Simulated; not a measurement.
## A ladder of settings on random rock-salt alloy of NbC and TiC (64 atoms)

One fixed geometry of random rock-salt alloy of NbC and TiC (64 atoms) is solved on a ladder of settings. A setting counts as converged where the r.m.s. difference of forces stays under 1 % of the r.m.s. force.

Program: an electronic-structure code. Level of theory: Kohn-Sham DFT, PBE, PAW (set soft_2), plane waves. Results are calculated unless marked as measured.

This is a report of a sequence of runs, with most program output left out.

## 1. Starting point

The cell holds 64 atoms: 20 Nb, 32 C and 12 Ti. Cell: a = 8.834 Å, b = 8.834 Å, c = 8.834 Å, α = 90.0°, β = 90.0°, γ = 90.0°. It derives from NbC (rock-salt) and TiC, repeated 2×2×2. Rock-salt NbC, 2 x 2 x 2 conventional cells, 12 of 32 Nb sites given to Ti at random (x = 0.375), lattice by Vegard's rule (a = 4.417 Å); not relaxed, displaced by a Gaussian of 0.02 Å.

Limits known from the start: The host structure and its lattice constant were typed by rule, without a check against the phase diagram.

## 2. Plane-wave single point

The first run fixes the reference, at a cutoff of 420 eV.

input.yaml

```yaml
crystal:
  lattice:
    - [8.8336, 0.0, 0.0]
    - [0.0, 8.8336, 0.0]
    - [0.0, 0.0, 8.8336]
  atoms:
    - { symbol: Nb, position: [0.00199, 0.99924, 0.00135] }
    - { symbol: C, position: [0.25231, 0.00284, 0.999] }
    - { symbol: Nb, position: [0.99948, 0.25152, 0.2509] }
    - { symbol: C, position: [0.25247, 0.25115, 0.25301] }
    - { symbol: Nb, position: [0.24844, 0.00361, 0.24897] }
    - { symbol: C, position: [0.00267, 0.00276, 0.24676] }
    - { symbol: Nb, position: [0.24731, 0.2541, 0.99803] }
    - { symbol: C, position: [0.00019, 0.25347, 0.99863] }
[... 52 atom lines left out ...]
    - { symbol: Ti, position: [0.75098, 0.49884, 0.75094] }
    - { symbol: C, position: [0.50068, 0.50038, 0.749] }
    - { symbol: Nb, position: [0.74997, 0.75794, 0.49974] }
    - { symbol: C, position: [0.50022, 0.74924, 0.50379] }
kpoints:
  mp_grid: { grid: [2, 2, 2] }
hamiltonian:
  xc: pbe
scf:
  occupations: { method: fermi_dirac, width: 0.025 }
output:
  forces: true
  stress: true
  populations: intrinsic
  dos:
    method: { smearing: { sigma: 0.08 } }
    de: 0.1
    projected: { site_lists: { C: [C], Nb: [Nb], Ti: [Ti] } }
  eigenvalues: true
  write_density: true
  write_potential: true
  volumetric_format: npy
```

Launch:

```console
$ dft run input.yaml --threads 4 --pin off --max-ram 8192MiB --backend cpu --events-out ev --progress --plain --runs-dir out
```

Wall time 99 s (4 threads of Arm Neoverse V1, shared host); peak memory 5 GiB; 6.5 min of CPU time.

Numbers from this run:

```yaml
free_energy: -129112.1217 eV
free_energy_per_atom: -2017.3769 eV/atom
scf_cycles: 8
pressure: 4.303 GPa
r_m_s_force_component: 0.3669 eV/Å
longest_force: 1.386 eV/Å
fermi_energy: 17.52 eV
levels_partly_filled_by_over_2_per_cent: 38
```

The r.m.s. force component of 0.37 eV/Å and the pressure of 4.3 GPa set the scale for the differences below.

## 3. Functional revPBE

This functional strengthens the gradient correction of exchange, which tends to weaken binding against PBE.

This step: Kohn-Sham DFT, revPBE, PAW (set soft_2), plane waves.

input.yaml, the sections that differ from step 2:

```yaml
hamiltonian:
  xc: revpbe
output:
  forces: true
  stress: true
  populations: true
  dos:
    method: { smearing: { sigma: 0.1 } }
    de: 0.1
    projected: { site_lists: { C: [C], Nb: [Nb], Ti: [Ti] } }
  eigenvalues: true
# crystal, kpoints, scf: as in step 2
```

Run time: 95 s. Hardware: 4 threads; peak memory 5 GiB; 6.2 min of CPU time.

Forces differ from the reference by 4.6 meV/Å r.m.s., 1.2 % of their size; the pressure by +3.0 GPa.

## 4. Functional PBEsol

PBEsol restores the gradient expansion of exchange for slowly varying densities and usually gives shorter bonds in solids than PBE.

This step: Kohn-Sham DFT, PBEsol, PAW (set soft_2), plane waves.

Edit input.yaml of step 3 so:

```diff
@@ -10,3 +10,3 @@
 hamiltonian:
-  xc: revpbe
+  xc: pbesol
 scf:
```

Elapsed: 90 s, on 4 threads; peak memory 5 GiB; 5.9 min of CPU time.

Forces differ from the reference by 12 meV/Å r.m.s., 3.2 % of their size; the pressure by -7.2 GPa.

## 5. K-mesh 3×3×3

Large cells are often run on few k-points; this run checks whether the reference had enough.

This step: Kohn-Sham DFT, PBE, PAW (set soft_2), plane waves.

Edit input.yaml of step 4 so:

```diff
@@ -8,5 +8,5 @@
 kpoints:
-  mp_grid: { grid: [2, 2, 2] }
+  mp_grid: { grid: [3, 3, 3] }
 hamiltonian:
-  xc: pbesol
+  xc: pbe
 scf:
```

Run time: 4.7 min. Hardware: 4 threads; peak memory 5.3 GiB.

Forces differ from the reference by 144 meV/Å r.m.s., 39 % of their size, far over a tolerance of 1 %; the energy by -43 meV/atom and the pressure by -0.52 GPa. It took 4.7 min and 8 cycles; the reference's time can't be set against it, since the two runs asked for unlike analyses. This is the tighter run, so the reference isn't converged in this setting (nor is this run shown to be).

## 6. Cutoff 500 eV

A higher cutoff tests whether the basis of the reference is converged. It goes from 420 to 500 eV.

Edit input.yaml of step 5 so:

```diff
@@ -8,3 +8,3 @@
 kpoints:
-  mp_grid: { grid: [3, 3, 3] }
+  mp_grid: { grid: [2, 2, 2] }
 hamiltonian:
@@ -22 +22,3 @@
   eigenvalues: true
+basis:
+  ecutwfc: "500 eV"
```

It took 2 min on 4 threads; peak memory 6.1 GiB.

Forces differ from the reference by 0.20 meV/Å r.m.s., 0.054 % of their size, well within a tolerance of 1 %; the energy by -1.6 meV/atom and the pressure by -0.038 GPa.

## 7. Γ point alone

Dropping to Γ tests how far the cell itself samples the zone.

input.yaml, the sections that differ from step 6:

```yaml
kpoints:
  mp_grid: { grid: [1, 1, 1] }
output:
  forces: true
  stress: true
  populations: true
  dos:
    method: { smearing: { sigma: 0.15 } }
    de: 0.1
    projected: { site_lists: { C: [C], Nb: [Nb], Ti: [Ti] } }
  eigenvalues: true
# crystal, hamiltonian, scf: as in step 6
# basis: removed
```

The job ended after 9.4 s (4 threads; peak memory 0.98 GiB; 35 s of CPU time).

Forces differ from the reference by 223 meV/Å r.m.s., 61 % of their size, far over a tolerance of 1 %; the energy by -15 meV/atom and the pressure by -1.7 GPa. The setting is coarser than the default on purpose.

## 8. Spin polarised

Spin is switched on, but no starting moments are typed.

input.yaml, the sections that differ from step 7:

```yaml
kpoints:
  mp_grid: { grid: [2, 2, 2] }
scf:
  occupations: { method: fermi_dirac, width: 0.025 }
  lower_state_search: "off"
output:
  forces: true
  stress: true
  populations: intrinsic
  dos:
    method: { smearing: { sigma: 0.15 } }
    de: 0.1
    projected: { site_lists: { C: [C], Nb: [Nb], Ti: [Ti] } }
  eigenvalues: true
magnetization:
  spin_polarized: true
# crystal, hamiltonian: as in step 7
```

Elapsed: 3.4 min, on 4 threads; peak memory 6 GiB.

The program notes that spin was on with no starting moments.

Keys that differ from the reference: magnetization.spin_polarized = true and scf.lower_state_search = "off".

Forces differ from the reference by 0.013 meV/Å r.m.s., 0.0035 % of their size. It took 3.4 min and 18 cycles; the reference's time can't be set against it, since the two runs asked for unlike analyses. The run ended on the unpolarised solution; from a start without moments that doesn't show that none is preferred.

Read from the output:

| Quantity | Value |
| --- | --- |
| free energy | -129112.1217 eV |
| free energy per atom | -2017.3769 eV/atom |
| SCF cycles | 18 |
| pressure | 4.303 GPa |
| r.m.s. force component | 0.3669 eV/Å |
| longest force | 1.386 eV/Å |
| Fermi energy | 17.52 eV |
| levels partly filled by over 2 per cent | 76 |

Length of the force by element:

```
element  coordination  atoms  mean length of the force (eV/Å)  spread  least   most
      C           all     32                            0.631   0.235  0.141   1.08
     Nb           all     20                            0.586   0.282  0.171   1.39
     Ti           all     12                            0.472   0.130  0.240  0.689
```

Intrinsic-atomic-orbital charges by element:

```
element  coordination  atoms  mean charge (e)  spread   least    most
      C           all     32           -0.719  0.0373  -0.778  -0.635
     Nb           all     20            0.643   0.008   0.622   0.655
     Ti           all     12            0.845  0.0044   0.838   0.852
```

Charge against the make-up of the first shell:

```
Nb neighbours of C  atoms  mean charge (e)
                 2      5           -0.774
                 3      9           -0.742
                 4      9           -0.712
                 5      7           -0.681
                 6      2           -0.638
```

Density of states as counts of states in windows of 1 eV (from the Fermi level), total and the larger projections:

```
from (eV)  to (eV)  total up  total down  Nb d   C p  Ti d   C s
      -18      -14       0.0         0.0   0.0   0.0   0.0   0.0
      -14      -13       0.1         0.1   0.0   0.0   0.0   0.1
      -13      -12       2.4         2.4   0.1   0.1   0.0   1.9
      -12      -11      11.5        11.5   5.3   0.4   0.7  12.0
      -11      -10      16.3        16.3   5.5   0.4   2.3  20.8
      -10       -9       1.6         1.6   0.2   0.0   0.2   2.6
       -9       -8       0.0         0.0   0.0   0.0   0.0   0.0
       -8       -7       0.5         0.5   0.3   0.4   0.1   0.0
       -7       -6       5.4         5.4   3.8   4.7   0.7   0.3
       -6       -5      14.8        14.8   9.7  14.4   1.9   0.7
       -5       -4      26.0        26.0  18.6  26.3   3.6   0.9
       -4       -3      32.0        32.0  19.5  30.9  10.9   0.8
       -3       -2      13.6        13.6   5.3  13.3   7.7   0.3
       -2       -1       5.4         5.4   2.9   6.0   1.7   0.0
       -1        0       7.7         7.7   6.7   5.0   3.3   0.1
        0        1      13.3        13.3  10.8   6.3   8.4   0.5
        1        2      23.8        23.8  18.4   7.8  19.9   0.6
        2        3      28.7        28.7  22.9   6.9  25.4   1.0
```

The stored curve holds about 275 of the 532 electrons; the rest, give or take the few that broadening carries across the Fermi level, lie in deeper levels below its range.

The levels nearest the highest filled one (over half full), pooled over k-points and spins:

```
level less the highest filled one (eV)  occupation
                               -0.0119       0.651
                               -0.0119       0.651
                               -2.0e-4       0.539
                               -2.0e-4       0.539
                                     0       0.537
                                     0       0.537
                                0.0185       0.356
                                0.0185       0.356
                                0.0299       0.259
                                0.0299       0.259
                                0.0338        0.23
                                0.0338        0.23
```

## 9. Functional BLYP

BLYP pairs Becke exchange with LYP correlation, a common choice for molecules and liquids; it tends to underbind solids.

This step: Kohn-Sham DFT, BLYP, PAW (set soft_2), plane waves.

input.yaml, the sections that differ from step 8:

```yaml
hamiltonian:
  xc: blyp
scf:
  occupations: { method: fermi_dirac, width: 0.025 }
output:
  forces: true
  stress: true
  populations: true
  dos:
    method: { smearing: { sigma: 0.1 } }
    de: 0.1
    projected: { site_lists: { C: [C], Nb: [Nb], Ti: [Ti] } }
  eigenvalues: true
# crystal, kpoints: as in step 8
# magnetization: removed
```

The job ended after 94 s (4 threads; peak memory 5 GiB; 6.1 min of CPU time).

Forces differ from the reference by 34 meV/Å r.m.s., 9.3 % of their size; the pressure by +9.7 GPa.

## 10. Own harder PAW set (820 eV)

The potentials are swapped, which tests an error that a higher cutoff doesn't remove. Both sets freeze the same number of core electrons. Besides, the cutoff goes from 420 to 820 eV.

This step: Kohn-Sham DFT, PBE, PAW (dft set), plane waves.

Edit input.yaml of step 9 so:

```diff
@@ -10,3 +10,4 @@
 hamiltonian:
-  xc: blyp
+  xc: pbe
+  pseudopotentials: { kind: paw, source: dft }
 scf:
```

Elapsed: 5.7 min, on 4 threads; peak memory 6.1 GiB; 20 min of CPU time.

The program notes that it cut back its work space to fit the memory limit.

Keys that differ from the reference: hamiltonian.pseudopotentials.kind = "paw" and hamiltonian.pseudopotentials.source = "dft".

Forces differ from the reference by 0.30 meV/Å r.m.s., 0.083 % of their size. It took 5.7 min and 10 cycles; the reference's time can't be set against it, since the two runs asked for unlike analyses.

## 11. All settings compared

Differences are against the plane-wave reference (Kohn-Sham DFT, PBE, PAW (set soft_2), plane waves), whose r.m.s. force component is 0.367 eV/Å. Energies are set beside the reference only for runs with its functional, potentials and electron count. The program adds a Pulay correction for the finite basis to its stress, so pressure follows the cutoff otherwise than in a code without one. Times are for 4 threads of Arm Neoverse V1, shared host. The reference's time includes grids, which some other runs skip.

```
                        run  Δ force, r.m.s. (meV/Å)  share of r.m.s. force (%)  Δ energy (meV/atom)  Δ pressure (GPa)  cycles     time  host memory (GiB)
                  reference                        -                          -                    -                 -       8     99 s                5.0
          functional revPBE                     4.58                       1.25                    -              2.98       8     95 s                5.0
          functional PBEsol                     11.7                       3.18                    -             -7.21       8     90 s                5.0
               k-mesh 3×3×3                      144                       39.1                -42.7            -0.521       8  4.7 min                5.3
              cutoff 500 eV                    0.199                     0.0543                -1.65           -0.0381       8    2 min                6.1
              Γ point alone                      223                       60.7                -14.5             -1.71       7    9.4 s               0.98
           spin polarised §                    0.013                     0.0035                    0                 0      18  3.4 min                6.0
            functional BLYP                     33.9                       9.25                    -              9.72       8     94 s                5.0
own harder PAW set (820 eV)                    0.304                     0.0827                    -           -0.0163      10  5.7 min                6.1
```

§ No starting moments were typed, so this run doesn't test for magnetism.

(Continued in part 2 of 2.)

[Logs are printed without paths, hosts, clocks, repeated set-up lines and the standing remarks that a program may print on its own settings, such as how far it seeks lower states.]

[Hosts, paths, dates, database ids (printed as entryN), source tags and the programs' standing remarks are cut or masked in the printed files.]
